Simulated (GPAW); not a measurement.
**1 ML Co on Nb(110), 2 substrate layers: one coupling from two orders, and a test**

Aim: get Heisenberg couplings of 1 ML Co on Nb(110), 2 substrate layers from the energies of collinear orders, with pencil and paper, and test them on an order left out of the fit.

Calculated with GPAW 26.7.0; LDA; plane waves with GPAW's PAW setups, scalar-relativistic.

## (1) Set-up

The cell holds 3 atoms: 2 Nb and 1 Co. Its edges and angles: a = 2.882 Å, b = 2.882 Å, c = 18.468 Å, α = 90.0°, β = 90.0°, γ = 109.5°. pseudomorphic film on the substrate's lattice, hard-sphere layer spacings, unrelaxed, 14 A of vacuum. Vacuum lies along c.

## (2) The parallel order

All energies count from this run.

order1.py

```python
import json
import numpy as np
from ase import Atoms
from ase.parallel import paropen, parprint
from gpaw import GPAW

atoms = Atoms(['Nb', 'Nb', 'Co'],
    cell=[[1.66395, -2.353181, 0.0],
         [1.66395, 2.353181, 0.0],
         [0.0, 0.0, 18.468098]],
    scaled_positions=[[0.0, 0.0, 0.379032],
         [0.5, 0.5, 0.506451],
         [0.0, 0.0, 0.620968]],
    pbc=True,
    magmoms=[0.0, 0.0, 2.0])
atoms.calc = GPAW(mode={'name': 'pw', 'ecut': 550},
    xc='LDA',
    kpts={'size': (10, 10, 1), 'gamma': True},
    occupations={'name': 'fermi-dirac', 'width': 0.05},
    convergence={'density': 1e-05, 'energy': 1e-05},
    maxiter=200,
    symmetry={'tolerance': 1e-4},
    txt='order1.txt')
e = atoms.get_potential_energy(force_consistent=True)
res = {'free_energy': e, 'energy_sigma0': atoms.get_potential_energy(), 'fermi_energy': atoms.calc.get_fermi_level()}
res['moments'] = atoms.get_magnetic_moments().tolist()
res['total'] = atoms.get_magnetic_moment()
parprint('site moments (muB):', np.round(res['moments'], 3))
parprint(f"total moment: {res['total']:.3f} muB")
parprint(f'free energy: {e:.6f} eV')
atoms.calc.write('order1.gpw')
n = atoms.calc.get_pseudo_density()
up, down = (atoms.calc.get_pseudo_density(spin=i) for i in (0, 1))
np.savez('grids.npz', density=n, spin=up - down)
with paropen('results.json', 'w') as f:
    json.dump(res, f)
```

Run with:

```
> OMP_NUM_THREADS=1 mpirun -n 4 gpaw python order1.py > order1.log
```

Output:

```text
site moments (muB): [ 0.01  -0.049  1.548]
total moment: 1.448 muB
free energy: -28.883701 eV

--- order1.txt ---
Input parameters:
  mode=PW(ecut=550),
  convergence={'density': 1e-05, 'energy': 1e-05},
  kpts=MonkhorstPack(size=(10, 10, 1), gamma=True),
  maxiter=200,
  occupations=Occupations(name='fermi-dirac', width=0.05),
  symmetry=Symmetry(tolerance=0.0001),
  xc=XC(name='LDA')

Diagonalizing LCAO Hamiltonian
[...]
|         13 |        -1.004 |     1.000 |        -0.044 |     1.000 |
|         14 |        -0.976 |     1.000 |         0.103 |     1.000 |
[...]
|         23 |         3.276 |     0.000 |         3.273 |     0.000 |
|         24 |         3.572 |     0.000 |         3.526 |     0.000 |
|         25 |         3.920 |     0.000 |         3.898 |     0.000 |
|         26 |         4.705 |     0.000 |         4.731 |     0.000 |

No gap
No difference between direct/indirect transitions

[key lines of the parts left out:]
Free energy:     -28.883701
Converged in 24 steps
dipole moment: (-21.156271, -0.000000, 0.033006)  # |e|*Ang
Fermi level: 0.586
```

Run time: 33 s. Hardware: 4 MPI ranks of Intel Xeon 6975P-C (Granite Rapids), shared host; peak memory 0.99 GiB; 2.2 min of CPU time.

Spin moment in the augmentation sphere by atom:

```tsv
atom	spin moment in the augmentation sphere (μB)
Nb1	0.01
Nb2	-0.05
Co3	1.55
```

Read from the output:

- magnetization: 1.448 μB
- final state: ferromagnetic

After 24 cycles the largest moment stands at 1.55 μB.

## (3) The orders used for the fit

The other orders were run with the same settings, on meshes that hold the same points. Free energies (smearing 0.05 eV, its entropy term included) are divided by the number of Co atoms; q is in fractions of the reciprocal vectors of the first run's cell.

```tsv
order	atoms	mesh	free energy (eV)	eV per Co	largest moment (μB)
F +	3	10×10×1	-28.8837	-28.8837	1.55
AF q=(0,1/2,0) +-	6	10×5×1	-57.6472	-28.8236	1.48
```

## (4) Counting neighbours

With E = −Σ J e_i·e_j over ordered pairs of unit vectors, turning a neighbour from parallel to opposed costs 2J a Co atom. So an order lies 2 Σ n J over the parallel one, n being the opposed neighbours in each shell.

```tsv
shell	distance (Å)	neighbours	opposed in AF q=(0,1/2,0) +-	opposed in AF q=(1/2,1/2,0) +-
J1	2.88	4	2	4
J2	3.33	2	2	0
```

Only J1 is kept.

## (5) Solving

```
2 × 2 × J1 = +60.11 meV    (AF q=(0,1/2,0) +-)
J1 = +15.03 meV
```

## (6) The test

The couplings now give the orders that were left out:

```
2 × 4 × (+15.03) = +120.24 meV    (AF q=(1/2,1/2,0) +-)
```

The runs themselves:

```tsv
order	atoms	mesh	free energy (eV)	eV per Co	largest moment (μB)	over the parallel order (meV)	foretold (meV)
AF q=(1/2,1/2,0) +-	6	5×10×1	-57.5631	-28.7816	1.37	+102.15	+120.24
```

## (7) One more shell

The miss asks for the next shell, which takes one more order into the fit and leaves none for a test.

```
2 × 2 × J1 + 2 × 2 × J2 = +60.11 meV    (AF q=(0,1/2,0) +-)
2 × 4 × J1 = +102.15 meV    (AF q=(1/2,1/2,0) +-)
J1 = +12.77 meV
J2 = +2.26 meV
```

## (8) Outcome

```
J1 (Co–Co at 2.88 Å)                : 15.0 meV
largest miss on the orders left out : 18 meV
J1 with 2 shells                    : 12.8 meV
J2 with 2 shells                    : 2.26 meV
```

In words: The model misses the order left out by 18 meV, 18 % of the span of the orders, so it holds only roughly. With the next shell added the couplings are J1 = +12.77 and J2 = +2.26 meV, untested. The first dropped shell that the test feels is J2 at 3.33 Å. The site moments spread by 12 % over the orders, so moments are not rigid and part of the miss lies outside a spin model. In a metal couplings reach far, and the mesh was not tested. The couplings are effective ones: further shells with opposed neighbours are folded into them or show in the miss. No mean-field temperature is given: it needs a model that holds, an unfrustrated order and couplings in all three dimensions.

[Logs and program files are shortened in this print: banners, set-up blocks, solver, clock and traceback lines can be left out without a mark of their own.]

[Logs are printed without paths, hosts, clocks, repeated set-up lines and the standing remarks that a program may print on its own settings, such as how far it seeks lower states.]

[Hosts, paths, dates, database ids (printed as entryN), source tags and the programs' standing remarks are cut or masked in the printed files.]

[Where a cell is said to come from a database of computed structures, the database is the Materials Project.]
